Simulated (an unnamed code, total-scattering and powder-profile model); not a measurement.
**A powder scan of Ca3VP**

Simulated profile: kinematic lines, pseudo-Voigt shape with a Gaussian part from the instrument and a Lorentzian part 0.9λ/(D cos θ) + 4ε tan θ from the sample; no absorption or asymmetry.

Set-up: Mo Kα1+Kα2 X-rays, λ = 0.709319 Å (Kα1); 2° to 35° in steps of 0.01°; instrument width H² = U tan²θ + V tan θ + W with U = 0.0264, V = -0.00531, W = 0.00937 deg²; strongest peak 3000 counts, Poisson noise, background 2 % of it at low angle. The phase is pure Ca3VP. A made-up structure: cell and coordinates come from a PBEsol relaxation of a made-up starting structure. Peaks picked from the smoothed scan:

```
2θ (°)  height  FWHM (°)
 7.507     9.1     0.218
10.659    19.5     0.226
13.037   100.0     0.230
15.065    99.1     0.236
16.840     3.9     0.222
18.481     7.6     0.242
21.347    60.0     0.278
22.610     1.8     0.257
23.919     3.3     0.238
25.102    32.2     0.299
26.232    19.0     0.302
27.324     1.2     0.169
28.361     3.2     0.293
30.358     8.0     0.334
31.356     1.1     0.268
32.248     1.5     0.335
33.162    10.3     0.313
34.051    19.1     0.343
```

Picked widths are read at half the prominence, so those of peaks with close neighbours or at the end of the range are artefacts. Each line has a Kα2 partner, which isn't picked apart here.

**Task.** Index the well-separated peaks and refine the cell.

On cubic axes (1/d² = (h² + k² + l²)/a²) the peaks free of neighbours at other d are 7.507° = 100, 10.659° = 110, 13.037° = 111, 15.065° = 200, 16.840° = 210, 18.481° = 211, 21.347° = 220, 23.919° = 310, 25.102° = 311, 26.232° = 222, 28.361° = 321, 30.358° = 400, 33.162° = 331, 34.051° = 420. Least squares on the picked positions gives a = 5.4153 Å, r.m.s. 0.0131° in 2θ. The other picked peaks are weak, overlap or lie at the end of the range, and are left out of the fit. Where Kα1 and Kα2 aren't resolved the maximum lies above the Kα1 position, which biases the cell low.

The simulation used a = 5.4180 Å in Pm-3m, with crystallites of 25 nm; 19 lines above 0.2 % of the strongest lie in the range and 18 maxima were picked. The fitted edges miss the true ones by up to 0.0028 Å.

In the true structure no condition holds for general hkl: the lattice is primitive. The space group sets no further condition on zones or rows. Absences alone leave P23, Pm-3, P432, P-43m and Pm-3m; intensities must choose among them.

The run (unnamed code, cell relaxation, PBEsol, spin-polarised, Ca3VP, 5 atoms, k-mesh 5×5×5, cutoff 420 eV) took 7.6 s on 4 threads of Arm Neoverse V2, shared host.

[Logs are printed without paths, hosts, clocks, repeated set-up lines and the standing remarks that a program may print on its own settings, such as how far it seeks lower states.]

[A formula made up here can match a known compound.]
